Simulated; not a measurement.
# 1T-VO2 monolayer in a perpendicular field

What dipole does a perpendicular field induce in the 1T-VO2 monolayer? A positive field points along +c.

Calculated with an electronic-structure code; plane-wave DFT, PBE-D3(BJ), built-in PAW (set soft_1); PAW set soft_1.

## (1) The structure

The cell holds 3 atoms: 2 O and 1 V. Its edges and angles: a = 2.965 Å, b = 2.965 Å, c = 35.582 Å, α = 90.0°, β = 90.0°, γ = 120.0°. Vacuum lies along c.

## (2) Relaxing the slab

The starting cell is a guess, so the in-plane lattice and the atoms are relaxed first, with the slab cut off from its images along the normal.

Contents of input.yaml:

```yaml
crystal:
  lattice:
    - [2.964731, 0.0, 0.0]
    - [-1.4823655, 2.5675323614, 0.0]
    - [0.0, 0.0, 35.5815541778]
  atoms:
    - { symbol: O, position: [0.6666666667, 0.3333333333, 0.4679390877] }
    - { symbol: V, position: [0.0, 0.0, 0.5], spin: 1.0 }
    - { symbol: O, position: [0.3333333333, 0.6666666667, 0.5320609123] }
  periodic: [true, true, false]
magnetization:
  spin_polarized: true
kpoints:
  mp_grid: { grid: [12, 12, 1] }
hamiltonian:
  xc: pbe
  dispersion: d3bj
  pseudopotentials: { kind: paw, paw: { folder: soft_1 } }
scf:
  occupations: { method: fermi_dirac, width: 0.05 }
  convergence: { dr2_threshold: 1.0e-09 }
relax:
  f_tol: 0.004
  max_steps: 90
  cell: {}
output:
  write_potential: true
  write_density: true
  volumetric_format: npy
```

Run with:

```
$ dft run input.yaml --threads 2 --pin off --max-ram 3072MiB --backend cpu --events-out ev --progress --plain --runs-dir out
```

Numbers of over 12 decimals in the logs are rounded to 6 here.

The log of the run:

```text
Warning: relax.cell: scf.convergence.dr2_threshold = 1e-9 eV is looser than the 1.98890755787e-10 eV advised for a relaxation that steers and ends on the stress (1e-10 eV for each atom of the cell: 3, times the square of relax.cell.stress_2d_tol = 0.05 N/m over 12.3 Å (the atoms' height at the walk's start and 5 Å past either face), 4.071e-2 GPa, over a crystal's default 0.05). What an SCF threshold leaves in a stress goes as its square root, and in the free energy as the threshold itself, and one threshold admits the most on a small cell: [figures from the program's tests cut] Set scf.convergence.dr2_threshold to 1.98890755787e-10 eV or tighter. [rest of the remark cut]
Engine: dft, x86_64-unknown-linux-gnu
Pseudopotentials: kind: paw
Pseudopotential: O, paw, valence charge 6, recommended cutoff 420 eV (normal), soft_1/O.paw
Pseudopotential: V, paw, valence charge 13, recommended cutoff 420 eV (normal), soft_1/V.paw
Functional definition: PBE
  parameter kappa = 0.804
  parameter beta = 0.066725
  exchange = pbe_x(kappa = kappa, mu = beta*pi^2/3)
  correlation = pbe_c(beta = beta)
Crystal: 3 atoms, lattice volume = 270.848 Å³
Basis set: ecut = 420 eV, 5183 PW (Γ), exchange–correlation on 40×40×480 points (8 copies of the dense FFT grid, shifted against one another)
Bands: 17, of which v1, the nominal top of the filled ones, is band 13 counted from 1 (12 counted from 0)
Symmetry: 12 space group operations
Space group: P-3m1 (ITA 164), of the structure as read, at distance tolerance 6.5e-5 Å
Magnetic group: BNS 164.85 (UNI 1315), of the structure as read, at distance tolerance 6.5e-5 Å
k-points: 19 of 144
Non-local potential: O, projectors of the file, l = 0: 2, l = 1: 2, l = 2: 1
Non-local potential: V, projectors of the file, l = 0: 3, l = 1: 2, l = 2: 3, l = 3: 1
PAW form: soft (Blöchl's): semilocal exchange-correlation on the pseudo side does not see the compensation charge
PAW one-centre angular grid: O, 110 points (default); XC on 64 Gauss nodes
PAW one-centre angular grid: V, 590 points (default); XC on 64 Gauss nodes
Initial density: superposition of atomic densities (neutral atoms: chi_scale 0, normalization atom)
Starting moments: Σ|m| = 1 μB on 1 of 3 sites
Initial wavefunctions: pseudopotential atomic-orbital guess
Functional: x = pbe(κ = 0.804, μ = 0.219515), c = pbe(β = 0.066725)
SCF iter   1: F=—  HF=-4052.199927 eV  |F-HF|=—  |Δ(HF+E_count)|=         —  Δρ=3.58e-2 (↑3.58e-2 ↓3.38e-2)  dr2=1.51e1  dr2_m=3.14e-2  M=0.958 μB ∫|m|=0.973 μB  β_m=0.30  ethr=3.10e-3  ⟨swp⟩=11.8  Hψ=5089  notcnv=0
Mixer restart at iter 1: flushing history
preconditioner: auto → LDOS  [metal: Δε(μ)=0.074 eV  Ē_g=10.530 eV  σ=0.050 eV  W_gap=0.35  n_scr=20 (ndim 8)  ℏωp=9.3 eV  f_vac=0.835  D(μ)=1.51/eV (n_scr^D=10)]
spin=Collinear: LDOS preconditioning applied to the charge; magnetization (m = ρ↑ − ρ↓) channel mixes plain (no charge-response kernel on spin).
SCF iter   2: F=—  HF=-4049.709614 eV  |F-HF|=—  |Δ(HF+E_count)|=    2.49e0  Δρ=1.86e-2 (↑1.78e-2 ↓1.86e-2)  dr2=4.49e0  dr2_m=1.59e-2  M=0.987 μB ∫|m|=1.014 μB  β_m=0.46  ethr=3.10e-3  ⟨swp⟩=3.9  Hψ=1946  notcnv=0
SCF iter   3: F=—  HF=-4048.689387 eV  |F-HF|=—  |Δ(HF+E_count)|=    1.02e0  Δρ=4.57e-3 (↑4.57e-3 ↓4.02e-3)  dr2=4.59e-2  dr2_m=1.04e-2  M=0.999 μB ∫|m|=1.077 μB  β_m=0.58  ethr=3.10e-3  ⟨swp⟩=3.8  Hψ=1829  notcnv=0
SCF iter   4: F=—  HF=-4048.717785 eV  |F-HF|=—  |Δ(HF+E_count)|=         —  Δρ=2.27e-3 (↑9.78e-4 ↓2.27e-3)  dr2=1.79e-2  dr2_m=3.18e-3  M=1.000 μB ∫|m|=1.119 μB  β_m=0.58  ethr=1.84e-4  ⟨swp⟩=3.4  Hψ=1965  notcnv=0
SCF iter   5: F=—  HF=-4048.716770 eV  |F-HF|=—  |Δ(HF+E_count)|=   1.02e-3  Δρ=8.37e-4 (↑5.46e-4 ↓8.37e-4)  dr2=6.13e-4  dr2_m=1.02e-3  M=1.000 μB ∫|m|=1.139 μB  β_m=0.79  ethr=7.17e-5  ⟨swp⟩=2.4  Hψ=959  notcnv=0
SCF iter   6: F=—  HF=-4048.717489 eV  |F-HF|=—  |Δ(HF+E_count)|=   7.19e-4  Δρ=2.88e-4 (↑2.88e-4 ↓1.87e-4)  dr2=3.67e-4  dr2_m=5.27e-5  M=1.000 μB ∫|m|=1.159 μB  β_m=0.78  ethr=2.45e-6  ⟨swp⟩=3.1  Hψ=1437  notcnv=0
SCF iter   7: F=—  HF=-4048.717407 eV  |F-HF|=—  |Δ(HF+E_count)|=   8.15e-5  Δρ=4.96e-5 (↑4.96e-5 ↓3.35e-5)  dr2=6.39e-6  dr2_m=2.97e-6  M=1.000 μB ∫|m|=1.162 μB  β_m=0.78  ethr=1.47e-6  ⟨swp⟩=3.1  Hψ=1351  notcnv=0
SCF iter   8: F=—  HF=-4048.717384 eV  |F-HF|=—  |Δ(HF+E_count)|=   2.32e-5  Δρ=2.05e-5 (↑2.05e-5 ↓1.88e-5)  dr2=4.90e-7  dr2_m=7.56e-7  M=1.000 μB ∫|m|=1.163 μB  β_m=0.81  ethr=2.55e-8  ⟨swp⟩=4.2  Hψ=1636  notcnv=0
SCF iter   9: F=—  HF=-4048.717385 eV  |F-HF|=—  |Δ(HF+E_count)|=   7.74e-7  Δρ=5.37e-6 (↑5.37e-6 ↓4.85e-6)  dr2=1.50e-7  dr2_m=1.92e-8  M=1.000 μB ∫|m|=1.164 μB  β_m=0.79  ethr=1.96e-9  ⟨swp⟩=2.8  Hψ=1312  notcnv=0
SCF iter  10: F=—  HF=-4048.717385 eV  |F-HF|=—  |Δ(HF+E_count)|=   7.59e-8  Δρ=1.38e-6 (↑1.38e-6 ↓7.35e-7)  dr2=2.78e-9  dr2_m=1.66e-9  M=1.000 μB ∫|m|=1.164 μB  β_m=0.90  ethr=6.01e-10  ⟨swp⟩=3.7  Hψ=1476  notcnv=0
SCF iter  11: F=—  HF=-4048.717385 eV  |F-HF|=—  |Δ(HF+E_count)|=   3.12e-8  Δρ=2.65e-7 (↑2.21e-7 ↓2.65e-7)  dr2=2.67e-10  dr2_m=6.93e-11  M=1.000 μB ∫|m|=1.164 μB  β_m=0.95  ethr=1.11e-11  ⟨swp⟩=3.4  Hψ=1514  notcnv=0
SCF iter  12: F=-4048.717385 eV  HF=-4048.717385 eV  |F-HF|=3.46e-11  |Δ(HF+E_count)|=  4.19e-10  Δρ=1.55e-7 (↑1.55e-7 ↓8.52e-8)  dr2=1.19e-10  dr2_m=5.30e-12  M=1.000 μB ∫|m|=1.164 μB  ethr=1.07e-12  ⟨swp⟩=7.5  Hψ=4563  notcnv=0
SCF 1 converged in 12 iterations: F = -4048.717385 eV  dr2 = 1.19e-10
  greatest PAW one-centre occupation: 1.000 electrons in one spin orbital (limit 2), on the V atom at site 1 (counted from 0), in its partial waves of l = 0
relax step   1: F+E_penalty+E_count = -4048.71738491 eV  Δ(F+E_penalty+E_count) = +0.000e0 eV  max|allowed force component| = 2.812e0 eV/Å  Δτ_max = 0.0000 Å  P = -12.255 N/m  Ω = 270.848 Å³  fix = [c, alpha, beta]  reactions: c -0.000 N/m  (12 SCF iters, accepted)
Crystal: 3 atoms, lattice volume = 266.138 Å³
Basis set: ecut = 420 eV, 5135 PW (Γ), exchange–correlation on 40×40×480 points (8 copies of the dense FFT grid, shifted against one another)
Initial density: handed on by an earlier stage of this run
Starting moments: Σ|m| = 1 μB on 1 of 3 sites; this step starts from the density that it was given
Initial wavefunctions: those handed on with the density
iter 1 solved again at ethr=1.18e-3 eV; its pass at ethr=3.10e-3 eV (dr2=2.94e-1 eV) is discarded
SCF iter   1: F=—  HF=-4049.367568 eV  |F-HF|=—  |Δ(HF+E_count)|=         —  Δρ=6.83e-3 (↑6.83e-3 ↓5.83e-3)  dr2=2.99e-1  dr2_m=3.39e-3  M=1.000 μB ∫|m|=1.116 μB  β_m=0.30  ethr=1.18e-3  ⟨swp⟩=2.0  Hψ=4823  notcnv=0
[...]
SCF iter   9: F=—  HF=-4049.347988 eV  |F-HF|=—  |Δ(HF+E_count)|=   4.46e-8  Δρ=7.29e-7 (↑7.29e-7 ↓5.06e-7)  dr2=1.02e-9  dr2_m=4.61e-10  M=1.000 μB ∫|m|=1.093 μB  β_m=0.92  ethr=3.70e-10  ⟨swp⟩=3.2  Hψ=1237  notcnv=0
SCF iter  10: F=-4049.347988 eV  HF=-4049.347988 eV  |F-HF|=2.72e-10  |Δ(HF+E_count)|=   1.07e-8  Δρ=1.07e-7 (↑6.88e-8 ↓1.07e-7)  dr2=4.48e-11  dr2_m=6.76e-12  M=1.000 μB ∫|m|=1.093 μB  ethr=4.00e-12  ⟨swp⟩=8.3  Hψ=4987  notcnv=0
SCF 3 converged in 10 iterations: F = -4049.347988 eV  dr2 = 4.48e-11
relax step   3: F+E_penalty+E_count = -4049.34798754 eV  Δ(F+E_penalty+E_count) = -7.183e-2 eV  max|allowed force component| = 3.442e-1 eV/Å  Δτ_max = 0.0288 Å  P = +0.943 N/m  Ω = 254.836 Å³  energy of the carried Pulay correction = +7.053e-3 eV  fix = [c, alpha, beta]  reactions: c +0.000 N/m  (10 SCF iters, accepted)
[...]
relax step   4: F+E_penalty+E_count = -4049.35403030 eV  Δ(F+E_penalty+E_count) = -6.043e-3 eV  max|allowed force component| = 1.888e-2 eV/Å  Δτ_max = 0.0166 Å  P = -0.240 N/m  Ω = 254.992 Å³  energy of the carried Pulay correction = +6.983e-3 eV  fix = [c, alpha, beta]  reactions: c -0.000 N/m  (9 SCF iters, accepted)
[...]
relax step   5: F+E_penalty+E_count = -4049.35464619 eV  Δ(F+E_penalty+E_count) = -6.159e-4 eV  max|allowed force component| = 1.374e-3 eV/Å  Δτ_max = 0.0034 Å  P = -0.045 N/m  Ω = 254.203 Å³  energy of the carried Pulay correction = +7.341e-3 eV  fix = [c, alpha, beta]  reactions: c -0.000 N/m  (8 SCF iters, accepted)
[...]
relax step   6: F+E_penalty+E_count = -4049.34906413 eV  Δ(F+E_penalty+E_count) = +5.582e-3 eV  max|allowed force component| = 5.134e-4 eV/Å  Δτ_max = 0.0000 Å  P = -0.172 N/m  Ω = 254.203 Å³  fix = [c, alpha, beta]  reactions: c -0.000 N/m  stress off target by 1.72e-1 N/m on what of the cell is left free  SCF on the basis re-selected at this cell (its energy is not comparable with the rows above)  (6 SCF iters)
[...]
relax step   7: F+E_penalty+E_count = -4049.34938979 eV  Δ(F+E_penalty+E_count) = -3.257e-4 eV  max|allowed force component| = 5.073e-4 eV/Å  Δτ_max = 0.0015 Å  P = +0.001 N/m  Ω = 253.695 Å³  energy of the carried Pulay correction = +2.509e-4 eV  fix = [c, alpha, beta]  reactions: c +0.000 N/m  (8 SCF iters, accepted)
iter 1 solved again at ethr=7.25e-8 eV; its pass at ethr=3.10e-3 eV (dr2=1.81e-5 eV) is discarded
SCF iter   1: F=—  HF=-4049.349113 eV  |F-HF|=—  |Δ(HF+E_count)|=         —  Δρ=2.92e-6 (↑2.92e-6 ↓2.84e-6)  dr2=2.56e-8  dr2_m=8.61e-11  M=1.000 μB ∫|m|=1.089 μB  β_m=0.65  ethr=7.25e-8  ⟨swp⟩=6.9  Hψ=8347  notcnv=0
preconditioner: auto → LDOS  [metal: Δε(μ)=0.016 eV  Ē_g=9.822 eV  σ=0.050 eV  W_gap=0.08  n_scr=18 (ndim 8)  ℏωp=9.6 eV  f_vac=0.855  D(μ)=1.65/eV (n_scr^D=12)]
spin=Collinear: LDOS preconditioning applied to the charge; magnetization (m = ρ↑ − ρ↓) channel mixes plain (no charge-response kernel on spin).
SCF iter   2: F=—  HF=-4049.349146 eV  |F-HF|=—  |Δ(HF+E_count)|=   3.35e-5  Δρ=1.18e-6 (↑1.18e-6 ↓1.15e-6)  dr2=6.84e-9  dr2_m=5.48e-12  M=1.000 μB ∫|m|=1.089 μB  β_m=0.56  ethr=1.02e-10  ⟨swp⟩=4.0  Hψ=1700  notcnv=0
SCF iter   3: F=—  HF=-4049.349146 eV  |F-HF|=—  |Δ(HF+E_count)|=   1.10e-8  Δρ=3.07e-7 (↑2.77e-7 ↓3.07e-7)  dr2=3.18e-10  dr2_m=6.23e-12  M=1.000 μB ∫|m|=1.089 μB  β_m=0.60  ethr=2.74e-11  ⟨swp⟩=2.3  Hψ=949  notcnv=0
SCF iter   4: F=-4049.349146 eV  HF=-4049.349146 eV  |F-HF|=1.35e-8  |Δ(HF+E_count)|=   3.00e-8  Δρ=1.03e-7 (↑1.03e-7 ↓8.75e-8)  dr2=2.79e-11  dr2_m=2.61e-12  M=1.000 μB ∫|m|=1.089 μB  ethr=1.27e-12  ⟨swp⟩=11.5  Hψ=5374  notcnv=0
SCF 8 converged in 4 iterations: F = -4049.349146 eV  dr2 = 2.79e-11
relax step   8: F+E_penalty+E_count = -4049.34914647 eV  Δ(F+E_penalty+E_count) = +2.433e-4 eV  max|allowed force component| = 4.880e-4 eV/Å  Δτ_max = 0.0000 Å  P = -0.003 N/m  Ω = 253.695 Å³  fix = [c, alpha, beta]  reactions: c -0.000 N/m  stress off target by 3.33e-3 N/m on what of the cell is left free  SCF on the basis re-selected at this cell (its energy is not comparable with the rows above)  (4 SCF iters)
basis re-selected at this cell: Δ(F+E_penalty+E_count) = +2.433e-4 eV, ΔP = -0.005 N/m vs the last step (what re-selecting the basis moved, of the pressure what is left beyond the Pulay correction that the steps carried, after the strain that the cell walked since its last selection, with what the two solves' SCF thresholds leave and, on support functions, any second-order correction that the steps lacked; it is no m [...]
WARN: The output density's exchange-correlation potential varies sharply where the density is thin. Do not read a vacuum level from v_tot or v_xc, or from such a field of the output density. On a cell that repeats whose density bears no net charge and no dipole along the vacuum's axis use v_es (v_loc + v_h of the components); under efield.dipole_correction with no amplitude use v_es + v_field, which holds any externa [...]
SCF converged after 4 iterations
Magnetization: 1.0000 μB (13.0000 up, 12.0000 down)
Absolute magnetization: 1.0909 μB (∫|ρ↑−ρ↓|, with the PAW one-centre terms)
Spin contamination: 0.0116 ħ² per cell (⟨S²⟩ above its minimum at these occupations)
Per-site moments (μB) at R_I (Å): [(-0.010229, 0.798810), (0.780050, 0.798810), (-0.010229, 0.798810)]
Free energy (F): -4049.349146 eV
Harris-Foulkes:  -4049.349146 eV  (|F-HF|=1.35e-8)
Internal energy: -4049.335454 eV  (E = F + TS)
E sigma→0 (E₀):  -4049.342300 eV
Entropy (-TS):   -0.013692 eV (-4.564 meV/atom)
Fermi energy:    -6.523310 eV
--- Per-component energies (eV) ---
  E_band       = -660.572889
  E_kinetic    = 630.593015
  E_local      = -64780.850120  (includes V_loc(G=0)·N_el)
  E_nonlocal   = 181.731070
  E_hartree    = 31964.906075
  E_xc         = -258.000280
  E_vxc        = -327.893097  (∫ρ·V_xc dr)
  E_paw        = -1447.775278  (= ΣΔE_a)
  E_vpaw       = -293.968496  (= ΣTr[D̂ρ^β])
  E_aug_tail   = 0.002874  (compensation charges beyond the density's cutoff)
  E_ewald      = 29660.459794
  E_disp       = -0.402603  (pairwise vdW)
  E_smearing   = -0.013692  (= −TS)
  E_closure    = -0.000000  (closes the sum)
  Σ components = -4049.349146   (vs F -4049.349146, Δ=0.00e0)
--- Forces (eV/Å), atoms counted from 1 ---
  atom   1  O      0.00000000     0.00000000     0.00048802
  atom   2  V      0.00000000     0.00000000     0.00000000
  atom   3  O     -0.00000000    -0.00000000    -0.00048802
  max |Σ_I F_I| component: 0.00e0 eV/Å
--- 2D stress c σ (N/m, compression-positive) ---
       -0.003331       0.000000      -0.000000
        0.000000      -0.003331      -0.000000
       -0.000000      -0.000000      -0.000000
  P = ½ c Tr σ = -0.0033 N/m
--- Band table (eV; the first three rows and the last of 38) ---
  k-point 0 ↑: bands = [... 9 lower, -9.3810, -8.7704, -8.7704, -7.2173, -7.2173, -5.4353, -2.7141, -2.7141]
  k-point 1 ↑: bands = [... 9 lower, -9.3073, -9.1564, -9.0209, -7.0471, -6.9741, -5.4424, -2.9282, -2.7517]
  k-point 2 ↑: bands = [... 9 lower, -10.2332, -9.4720, -8.8870, -6.8423, -6.5551, -5.4802, -3.3442, -2.8295]
  k-point 18 ↓: bands = [... 9 lower, -10.3419, -10.3419, -10.0040, -5.5315, -4.9329, -4.9329, -2.6370, -2.6370]
  the weakly bound empty levels are not read free of the cell's end (no_gap_told)
--- Relaxed structure (6 steps of the walk, 6 accepted, 2 SCFs on fresh bases) ---
  F+E_penalty+E_count = -4049.34914647 eV   max|allowed force component| = 4.880e-4 eV/Å   (the final SCF, on the basis selected at the relaxed cell)
  cell:  # Å, volume = 253.6948 Å³
    - [2.869314, 0, 0]
    - [-1.434657, 2.484899, 0]
    - [0, 0, 35.5815541778]
  atoms:
    - { symbol: O, position: [0.666667, 0.333333, 0.471815] }
    - { symbol: V, position: [0, 0, 0.5] }
    - { symbol: O, position: [0.333333, 0.666667, 0.528185] }
```

Run time: 41 s. Hardware: 2 threads of Intel Xeon Platinum 8375C at 2.90GHz (Ice Lake), shared host; peak memory 0.72 GiB.

Relaxation path:

| step | energy less that of the first step (eV) | largest force component (eV/Å) | volume (Å³) |
| --- | --- | --- | --- |
| 1 | 0.0000 | 2.8117 | 270.85 |
| 2 | -0.5588 | 0.7515 | 266.14 |
| 3 | -0.6306 | 0.3442 | 254.84 |
| 4 | -0.6366 | 0.0189 | 254.99 |
| 5 | -0.6373 | 0.0014 | 254.20 |
| 6* | -0.6317 | 0.0005 | 254.20 |
| 7 | -0.6320 | 0.0005 | 253.69 |
| 8* | -0.6318 | 0.0005 | 253.69 |

Relaxation steps marked * repeat the geometry before them on a plane-wave basis chosen anew for their cell, so energy and pressure can jump there.

Forces are held to the 12 operations that the run works with; a distortion that breaks them can't arise in this run.

| cell as run | before | after | change |
| --- | --- | --- | --- |
| a (Å) | 2.965 | 2.869 | -3.2 % |
| b (Å) | 2.965 | 2.869 | -3.2 % |

The atoms that moved most (Å, along periodic axes as changes of fractional coordinates times the final cell, across vacuum about the mean position):

| atom | dx | dy | dz | length |
| --- | --- | --- | --- | --- |
| O3 | 0.000 | 0.000 | -0.138 | 0.138 |
| O1 | 0.000 | 0.000 | 0.138 | 0.138 |

Final coordinates:

```xyz
3
Lattice="2.8693 0.0000 0.0000 -1.4347 2.4849 0.0000 0.0000 0.0000 35.5816" Properties=species:S:1:pos:R:3
O     1.4347    0.8283   16.7879
V     0.0000    0.0000   17.7908
O     0.0000    1.6566   18.7936
```

Numbers from this step:

| Property | Result |
| --- | --- |
| energy at zero smearing | -4049.3423 eV |
| total moment | 1.0000 μB |
| site moments | -0.01023, 0.7800, -0.01023 μB |

Site moment by atom:

| atom | site moment (μB) |
| --- | --- |
| O1 | -0.010 |
| V2 | 0.780 |
| O3 | -0.010 |

The lattice constant a goes from 2.965 to 2.869 Å.

(Part 1 of 2 ends here.)

[Logs are printed without paths, hosts, clocks, repeated set-up lines and the standing remarks that a program may print on its own settings, such as how far it seeks lower states.]

[Hosts, paths, dates, database ids (printed as entryN), source tags and the programs' standing remarks are cut or masked in the printed files.]

[Maps of the electrostatic potential energy from the program leave out the sawtooth potential of an applied field or a dipole correction, so their vacuum need not be flat; planar profiles and work functions include it.]
